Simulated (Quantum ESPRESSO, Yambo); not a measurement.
**A GW run on Te2Pt (1T monolayer) in Yambo, with inputs changed**

What do changed inputs do to GW on Te2Pt (1T monolayer)?

Main program and level: Yambo 5.3.0; PBE and many-body steps on it, plane waves.

### Step 1. The structure

The cell holds 3 atoms: 1 Pt and 2 Te. Cell: a = 4.026 Å, b = 4.026 Å, c = 16.000 Å, α = 90.0°, β = 90.0°, γ = 120.0°. Vacuum lies along c.

Structure file:

```cif
data_structure
_symmetry_space_group_name_H-M 'P 1'
_symmetry_Int_Tables_number 1
_cell_length_a 4.0264
_cell_length_b 4.0264
_cell_length_c 16.0000
_cell_angle_alpha 90.000
_cell_angle_beta 90.000
_cell_angle_gamma 120.000
_cell_volume 224.63
loop_
_atom_site_label
_atom_site_type_symbol
_atom_site_fract_x
_atom_site_fract_y
_atom_site_fract_z
_atom_site_occupancy
Pt1 Pt 0.00000 0.00000 0.50000 1
Te2 Te 0.33333 0.66667 0.58702 1
Te3 Te 0.66667 0.33333 0.41298 1
```

The structure was relaxed with PBE. The runs that relaxed it are not among those shown. Spin-orbit coupling is left out unless a step names it.

### Step 2. Base

This step: Yambo 5.3.0; G0W0 on PBE, plane waves, norm-conserving pseudopotentials.

Now the one-shot GW correction: screening in the RPA, then the self-energy of the levels asked for.

The input, gw2.in:

```
HF_and_locXC
gw0
dyson
ppa
em1d
rim_cut
rim_w
RandQpts= 3000000
RandGvec= 100 RL
CUTGeo= "slab z"
RandGvecW= 9 RL
EXXRLvcs= 88 Ry
VXCRLvcs= 352 Ry
Chimod= "HARTREE"
% BndsRnXp
 1 | 171 |
%
NGsBlkXp= 8 Ry
% LongDrXp
 1 | 1 | 0 |
%
% GbndRnge
 1 | 171 |
%
DysSolver= "n"
ExtendOut
PPAPntXp= 27.21138 eV
% QPkrange
 1 | 1 | 32 | 35 |
 2 | 2 | 32 | 35 |
%
```

On the command line:

```
$ OMP_NUM_THREADS=1 mpirun -n 8 yambo -F gw2.in -J gw2 -C gw2 > gw2.log
```

Log:

```text
 Yambo, version 5.3.0

 [02] CORE Variables Setup
 =========================

  [... cell, symmetries and grids as in the set-up ...]

  [02.05] Energies & Occupations
  ==============================

  [X] === General ===
  [X] Electronic Temperature                        :  0.000000  0.000000 [eV K]
  [X] Bosonic    Temperature                        :  0.000000  0.000000 [eV K]
  [X] Finite Temperature mode                       : no
  [X] El. density                                   :  0.29381E+24 [cm-3]
  [X] Fermi Level                                   :  1.590123 [eV]

  [X] === Gaps and Widths ===
  [X] Conduction Band Min                           :  0.988376 [eV]
  [X] Valence Band Max                              :  0.000000 [eV]
  [X] Filled Bands                                  :   33
  [X] Empty Bands                                   :    34   331
  [X] Direct Gap                                    :  1.251669 [eV]
  [X] Direct Gap localized at k                     :  2
  [X] Indirect Gap                                  :  0.988376 [eV]
  [X] Indirect Gap between kpts                     :  1  2
  [X] Last valence band width                       :  1.626981 [eV]
  [X] 1st conduction band width                     :  1.331347 [eV]

 [03] Transferred momenta grid and indexing
 ==========================================

 IBZ Q-points                                      :   7
 BZ  Q-points                                      :   36

 K/Q-points units:
 rlu = crystal or reduced units; cc = cartesian coordinates; iku = interal k-units

 Q [1]          [rlu]:  0.000000  0.000000  0.000000
 Q [2]          [rlu]:  0.10489E-16  0.16667       0.0000
 Q [3]          [rlu]:  0.20978E-16  0.33333       0.0000
 Q [4]          [rlu]: -0.31467E-16 -0.50000       0.0000
 Q [5]          [rlu]:  0.166667  0.166667  0.000000
 Q [6]          [rlu]:  0.166667  0.333333  0.000000
 Q [7]          [rlu]:  0.333333  0.333333  0.000000

 [04] Coloumb potential Random Integration (RIM)
 ===============================================

 Performing RIM of v_slab

  [04.01] RIM initialization
  ==========================

  * Diagonal components only detected *

  8 x (sBL volume)        :  0.036363 [a.u.]
  sBZ random points       :  3000000
  Points outside the sBZ  :  24000829
  RL volume               :  0.163632 [a.u.]
  Integrated volume       :  0.163626 [a.u.]

  [04.02] RIM integrals
  =====================

  Gamma point sphere radius             :  0.037316 [a.u.]
  Points outside the sphere             :  2398884
  [Int_sBZ(q=0) 1/q^2]*(Vol_sBZ)^(-1/3) =:  7.503529
                                 should be <:  7.795600

  Summary of Coulomb integrals for non-metallic bands |Q|[au] RIM/Bare

  Q [1] 0.100000E-4 0.962534 * Q [2] 0.158923 1.004849
  Q [5] 0.275263 1.026749 * Q [3] 0.317846 1.024868
  Q [6] 0.420471 1.018088 * Q [4] 0.476769 1.014599
  Q [7] 0.550525 1.011464
  Non-periodic chartesian directions : none
  Optical renormalization            :  30.23562 [au]
  Polarizability dimension           : length

 [05] Coloumb potential CutOffslab
 =================================

 Cut directionsZ
 Slab Cutoff:Z
 Symmetry test passed : yes

 [06] Dipoles
 ============

  [06.01] Setup: observables and procedures
  =========================================

  [WARNING] [x,Vnl] slows the Dipoles computation. To neglect it rename the ns.kb_pp file

 [07] Dynamic Dielectric Matrix (PPA)
 ====================================

 [SLK-Inversion]  Pools        :  2
 [SLK-Inversion]  BLACS grid   :  2  2

 [WR./gw2//ndb.pp]---------------------------------------------------------------
  Brillouin Zone Q/K grids (IBZ/BZ)                :    7   36    7   36
  RL vectors                                       :  24971 [WF]
  Coulomb cutoff potential                         : slab z
  Electronic Temperature                           :  0.000000 [K]
  Bosonic    Temperature                           :  0.000000 [K]
[...]
X Time ordering                                  : R
  X Hxc Kernel                                     : HARTREE
  X Drude frequency                                :  0.000000  0.000000
  X poles                                          :  100.0000 [o/o]
  RL vectors in the sum                            :  24971
  [r,Vnl] included                                 : yes
  Field direction                                  :  0.707107E-5  0.707107E-5   0.00000
  BZ energy Double Grid                            : no
  BZ energy DbGd points                            : 0
  BZ Q point size factor                           : -1.000000
  X Optical Averaged directions                    : none

 [08] Local Exchange-Correlation + Non-Local Fock
 ================================================

 [VXC] Plane waves :  168973
 [EXS] Plane waves :  21163

 QP @ state[ 1 ] K range:  1  2
 QP @ state[ 1 ] b range:   32   35

 [xc] Functional : Perdew, Burke & Ernzerhof(X)+Perdew, Burke & Ernzerhof(C)
 [xc] LIBXC used to calculate xc functional
  PP Number of Atomic Species                      :  2
  NLCC RL compoments                               :  168973
  PP Number of Atomic Species                      :  2
  NLCC RL compoments                               :  168973

 [xc] E_xc :  -52.48704 [Ha]
      E_xc :  -104.9741 [Ry]

  Local XC kind (lXC) : Perdew, Burke & Ernzerhof(X)+Perdew, Burke & Ernzerhof(C)
  Non-Local XC kind (nlXC) : Hartree-Fock

  Corrections @ K [1] :  [eV]
 <32|nlXC|32> = -14.69097  0.65004E-17 <32|lXC|32> = -13.72444  0.29643E-31
 <33|nlXC|33> = -14.69094 -0.34246E-17 <33|lXC|33> = -13.72444 -0.94408E-16
 <34|nlXC|34> = -13.15161 -0.12231E-17 <34|lXC|34> = -16.45886 -0.19812E-31
 <35|nlXC|35> = -13.15164 -0.44662E-17 <35|lXC|35> = -16.45885 -0.18882E-15

  Corrections @ K [2] :  [eV]
 <32|nlXC|32> = -15.86062 -0.35504E-17 <32|lXC|32> = -14.44052 -0.44285E-32
 <33|nlXC|33> = -13.36597 -0.32701E-17 <33|lXC|33> = -12.15444  0.67139E-30
 <34|nlXC|34> = -12.47859  0.32021E-17 <34|lXC|34> = -15.21003 -0.80899E-28
 <35|nlXC|35> = -12.41593  0.16988E-17 <35|lXC|35> = -15.78572  0.37763E-15

 [09] Dyson equation: Newton solver
 ==================================

  [09.01] RIM-W interpolation
  ===========================

  [WARNING] RIM-W works only for 2D semiconductors with slab cutoff
  Found compatible q grid: 2D
  q_min[ 1 ]:  0.16667      0.51648E-11   0.0000     [rlu]
   0.166667  0.083333  0.000000 [iku]
  q_min[ 2 ]:  0.40403E-11  0.16667       0.0000     [rlu]
  -0.73943E-12  0.16667       0.0000     [iku]
  G-vectors :   9
  G-vectors loaded:   63
  Number of interpolated frequencies:  2

  Evaluating coefficients q = 0
  Evaluating coefficients q = 0

  [09.02] RIM-W integrals
  =======================

  8 x (sBL volume)        :  0.036363 [a.u.]
  sBZ random points       :  3000000
  Points outside the sBZ  :  24000829
  RL volume               :  0.163632 [a.u.]
  Integrated volume       :  0.163626 [a.u.]

  [09.03] RIM integrals
  =====================

  Comparison between head Wc = W - v averages: < Wc > [au] RIM-W/RIM

   < -Wc [Q = 1] > 0.406536E-1 0.922458E-4 * < -Wc [Q = 2] > 0.005664 0.005506
   < -Wc [Q = 3] > 0.001048 0.001028 * < -Wc [Q = 4] > 0.355462E-3 0.351955E-3
   < -Wc [Q = 5] > 0.001532 0.001499 * < -Wc [Q = 6] > 0.500087E-3 0.494351E-3
   < -Wc [Q = 7] > 0.231363E-3 0.228710E-3

  Comparison between head Wc = W - v averages: < Wc > [au] RIM-W/RIM

   < -Wc [G = 1,G`=0] > 0.406536E-1 0.922458E-4 * < -Wc [G = 2,G`=0] >-0.001932 0.000000
   < -Wc [G = 3,G`=0] >-0.001933 0.000000 * < -Wc [G = 4,G`=0] >-0.127851E-4  0.00000
   < -Wc [G = 5,G`=0] >-0.127512E-4  0.00000 * < -Wc [G = 6,G`=0] > 0.141257E-3  0.00000
   < -Wc [G = 7,G`=0] > 0.141235E-3  0.00000 * < -Wc [G = 8,G`=0] >-0.208792E-4  0.00000
   < -Wc [G = 9,G`=0] >-0.208813E-4  0.00000

 [10] G0W0 (W PPA)
 =================

 [  GW  ] Bands range     :    1  171
 [GW/PPA] G damping       :  0.100000 [eV]

 QP @ state[ 1 ] K range:  1  2
 QP @ state[ 1 ] b range:   32   35

  Sc/G bands                                       :    1  171
  Sc/G damping                                     :  0.100000 ev
  Sc bands terminator                              : no
  Sx RL components                                 :  21163

  QP @ state[ 1 ] K range                          :  1  2
  QP @ state[ 1 ] b range                          :   32   35
  GF energies kind                                 : Perdew, Burke & Ernzerhof(X)+Perdew, Burke & Ernzerhof(C)
  GF WF`s kind                                     : Perdew, Burke & Ernzerhof(X)+Perdew, Burke & Ernzerhof(C)
  Xs energies kind                                 : Perdew, Burke & Ernzerhof(X)+Perdew, Burke & Ernzerhof(C)
  Xs WF`s kind                                     : Perdew, Burke & Ernzerhof(X)+Perdew, Burke & Ernzerhof(C)

 [14] Game Over & Game summary
```

Run time: 5.6 min. Hardware: 8 MPI ranks of Arm Neoverse V2, shared host; peak memory 10 GiB.

Numbers from this step:

| Property | Result |
| --- | --- |
| G0W0 gap on the points computed | 1.849 eV |
| starting gap on the mesh | 0.9884 eV |
| k of the valence top | 0, 0, 0 |
| k of the conduction bottom | 0, 0.1667, 0 |
| least direct G0W0 gap on the computed points | 2.096 eV |
| Z at the valence top | 0.7271 |
| Z at the conduction bottom | 0.7226 |

The gap on the mesh goes from 0.99 eV to 1.85 eV, a correction of +0.86 eV.

### Step 3. Field direction

gw6.in, as its differences from gw2.in of step 2:

```diff
@@ -19,3 +19,3 @@
 % LongDrXp
- 1 | 1 | 0 |
+ 1 | 0 | 0 |
 %
```

On the command line:

```
$ OMP_NUM_THREADS=1 mpirun -n 8 yambo -F gw6.in -J gw6 -C gw6 > gw6.log
```

Log:

```text
 Yambo, version 5.3.0

 [02] CORE Variables Setup
 =========================

  [... cell, symmetries and grids as in the set-up ...]

  [02.05] Energies & Occupations
  ==============================

  [X] === General ===
  [X] Electronic Temperature                        :  0.000000  0.000000 [eV K]
  [X] Bosonic    Temperature                        :  0.000000  0.000000 [eV K]
  [X] Finite Temperature mode                       : no
  [X] El. density                                   :  0.29381E+24 [cm-3]
  [X] Fermi Level                                   :  1.590123 [eV]

  [X] === Gaps and Widths ===
  [X] Conduction Band Min                           :  0.988376 [eV]
  [X] Valence Band Max                              :  0.000000 [eV]
  [X] Filled Bands                                  :   33
  [X] Empty Bands                                   :    34   331
  [X] Direct Gap                                    :  1.251669 [eV]
  [X] Direct Gap localized at k                     :  2
  [X] Indirect Gap                                  :  0.988376 [eV]
  [X] Indirect Gap between kpts                     :  1  2
  [X] Last valence band width                       :  1.626981 [eV]
  [X] 1st conduction band width                     :  1.331347 [eV]

 [03] Transferred momenta grid and indexing
 ==========================================

 IBZ Q-points                                      :   7
 BZ  Q-points                                      :   36

 K/Q-points units:
 rlu = crystal or reduced units; cc = cartesian coordinates; iku = interal k-units

 Q [1]          [rlu]:  0.000000  0.000000  0.000000
 Q [2]          [rlu]:  0.10489E-16  0.16667       0.0000
 Q [3]          [rlu]:  0.20978E-16  0.33333       0.0000
[...]
Evaluating coefficients q = 0

  [09.02] RIM-W integrals
  =======================

  8 x (sBL volume)        :  0.036363 [a.u.]
  sBZ random points       :  3000000
  Points outside the sBZ  :  24000829
  RL volume               :  0.163632 [a.u.]
  Integrated volume       :  0.163626 [a.u.]

  [09.03] RIM integrals
  =====================

  Comparison between head Wc = W - v averages: < Wc > [au] RIM-W/RIM

   < -Wc [Q = 1] > 0.406536E-1 0.922458E-4 * < -Wc [Q = 2] > 0.005664 0.005506
   < -Wc [Q = 3] > 0.001048 0.001028 * < -Wc [Q = 4] > 0.355462E-3 0.351955E-3
   < -Wc [Q = 5] > 0.001532 0.001499 * < -Wc [Q = 6] > 0.500087E-3 0.494351E-3
   < -Wc [Q = 7] > 0.231363E-3 0.228710E-3

  Comparison between head Wc = W - v averages: < Wc > [au] RIM-W/RIM

   < -Wc [G = 1,G`=0] > 0.406536E-1 0.922458E-4 * < -Wc [G = 2,G`=0] >-0.001932 0.000000
   < -Wc [G = 3,G`=0] >-0.001933 0.000000 * < -Wc [G = 4,G`=0] >-0.127851E-4  0.00000
   < -Wc [G = 5,G`=0] >-0.127512E-4  0.00000 * < -Wc [G = 6,G`=0] > 0.141257E-3  0.00000
   < -Wc [G = 7,G`=0] > 0.141235E-3  0.00000 * < -Wc [G = 8,G`=0] >-0.208792E-4  0.00000
   < -Wc [G = 9,G`=0] >-0.208813E-4  0.00000

 [10] G0W0 (W PPA)
 =================

 [  GW  ] Bands range     :    1  171
 [GW/PPA] G damping       :  0.100000 [eV]

 QP @ state[ 1 ] K range:  1  2
 QP @ state[ 1 ] b range:   32   35

  Sc/G bands                                       :    1  171
  Sc/G damping                                     :  0.100000 ev
  Sc bands terminator                              : no
  Sx RL components                                 :  21163

  QP @ state[ 1 ] K range                          :  1  2
  QP @ state[ 1 ] b range                          :   32   35
  GF energies kind                                 : Perdew, Burke & Ernzerhof(X)+Perdew, Burke & Ernzerhof(C)
  GF WF`s kind                                     : Perdew, Burke & Ernzerhof(X)+Perdew, Burke & Ernzerhof(C)
  Xs energies kind                                 : Perdew, Burke & Ernzerhof(X)+Perdew, Burke & Ernzerhof(C)
  Xs WF`s kind                                     : Perdew, Burke & Ernzerhof(X)+Perdew, Burke & Ernzerhof(C)

 [14] Game Over & Game summary
```

Wall time 5.6 min (8 MPI ranks); peak memory 10 GiB; 45 min of CPU time.

This step gave:

| Property | Result |
| --- | --- |
| G0W0 gap on the points computed | 1.849 eV |
| starting gap on the mesh | 0.9884 eV |
| k of the valence top | 0, 0, 0 |
| k of the conduction bottom | 0, 0.1667, 0 |
| least direct G0W0 gap on the computed points | 2.096 eV |
| Z at the valence top | 0.7271 |
| Z at the conduction bottom | 0.7226 |

Against G0W0 in Yambo (6×6×1 mesh, 171 bands, screening to 108.8 eV, Godby-Needs plasmon pole), the gap moves by +0.000 eV.

### Step 4. Fewer bands in the self-energy

gw7.in, as its differences from gw6.in of step 3:

```diff
@@ -19,6 +19,6 @@
 % LongDrXp
- 1 | 0 | 0 |
+ 1 | 1 | 0 |
 %
 % GbndRnge
- 1 | 171 |
+ 1 | 37 |
 %
```

On the command line:

```
$ OMP_NUM_THREADS=1 mpirun -n 8 yambo -F gw7.in -J gw7,gw2_W -C gw7 > gw7.log
```

Log:

```text
 Yambo, version 5.3.0

 [02] CORE Variables Setup
 =========================

  [... cell, symmetries and grids as in the set-up ...]

  [02.05] Energies & Occupations
  ==============================

  [X] === General ===
  [X] Electronic Temperature                        :  0.000000  0.000000 [eV K]
  [X] Bosonic    Temperature                        :  0.000000  0.000000 [eV K]
  [X] Finite Temperature mode                       : no
  [X] El. density                                   :  0.29381E+24 [cm-3]
  [X] Fermi Level                                   :  1.590123 [eV]

  [X] === Gaps and Widths ===
  [X] Conduction Band Min                           :  0.988376 [eV]
  [X] Valence Band Max                              :  0.000000 [eV]
  [X] Filled Bands                                  :   33
  [X] Empty Bands                                   :    34   331
  [X] Direct Gap                                    :  1.251669 [eV]
  [X] Direct Gap localized at k                     :  2
  [X] Indirect Gap                                  :  0.988376 [eV]
  [X] Indirect Gap between kpts                     :  1  2
  [X] Last valence band width                       :  1.626981 [eV]
  [X] 1st conduction band width                     :  1.331347 [eV]

 [03] Transferred momenta grid and indexing
 ==========================================

 IBZ Q-points                                      :   7
 BZ  Q-points                                      :   36

 K/Q-points units:
 rlu = crystal or reduced units; cc = cartesian coordinates; iku = interal k-units

 Q [1]          [rlu]:  0.000000  0.000000  0.000000
 Q [2]          [rlu]:  0.10489E-16  0.16667       0.0000
 Q [3]          [rlu]:  0.20978E-16  0.33333       0.0000
 Q [4]          [rlu]: -0.31467E-16 -0.50000       0.0000
 Q [5]          [rlu]:  0.166667  0.166667  0.000000
 Q [6]          [rlu]:  0.166667  0.333333  0.000000
 Q [7]          [rlu]:  0.333333  0.333333  0.000000

 [04] Coloumb potential Random Integration (RIM)
 ===============================================

 Summary of Coulomb integrals for non-metallic bands |Q|[au] RIM/Bare

 Q [1] 0.100000E-4 0.962534 * Q [2] 0.158923 1.004849
 Q [5] 0.275263 1.026749 * Q [3] 0.317846 1.024868
 Q [6] 0.420471 1.018088 * Q [4] 0.476769 1.014599
 Q [7] 0.550525 1.011464
 Non-periodic chartesian directions : none
 Optical renormalization            :  30.23562 [au]
 Polarizability dimension           : length

 [05] Coloumb potential CutOff slab z
 ====================================

 [06] Dipoles
 ============

  [06.01] Setup: observables and procedures
  =========================================

 [07] Dynamic Dielectric Matrix (PPA)
 ====================================

  Sc/G bands                                       :    1   37
  Sc/G damping                                     :  0.100000 ev
  Sc bands terminator                              : no
  Sx RL components                                 :  21163

  QP @ state[ 1 ] K range                          :  1  2
  QP @ state[ 1 ] b range                          :   32   35
  GF energies kind                                 : Perdew, Burke & Ernzerhof(X)+Perdew, Burke & Ernzerhof(C)
  GF WF`s kind                                     : Perdew, Burke & Ernzerhof(X)+Perdew, Burke & Ernzerhof(C)
  Xs energies kind                                 : Perdew, Burke & Ernzerhof(X)+Perdew, Burke & Ernzerhof(C)
  Xs WF`s kind                                     : Perdew, Burke & Ernzerhof(X)+Perdew, Burke & Ernzerhof(C)

 [14] Game Over & Game summary
```

Wall time 40 s (8 MPI ranks); peak memory 10 GiB; 5.4 min of CPU time.

This step gave:

| Quantity | Value |
| --- | --- |
| G0W0 gap on the points computed | 1.635 eV |
| starting gap on the mesh | 0.9884 eV |
| k of the valence top | 0, 0, 0 |
| k of the conduction bottom | 0, 0.1667, 0 |
| least direct G0W0 gap on the computed points | 1.968 eV |
| Z at the valence top | 0.7551 |
| Z at the conduction bottom | 0.7481 |

[end of part 1 of 2]

[Paths, hosts, dates, memory and timing lines, banners, echoed tables and standing remarks are left out of the program output.]

[Logs are printed without paths, hosts, clocks, repeated set-up lines and the standing remarks that a program may print on its own settings, such as how far it seeks lower states.]

[Runs of the session that timed out or met a known fault of the program may be left out.]

[Hosts, paths, dates, database ids (printed as entryN), source tags and the programs' standing remarks are cut or masked in the printed files.]

[This study's Quantum ESPRESSO runs used version 7.5.]
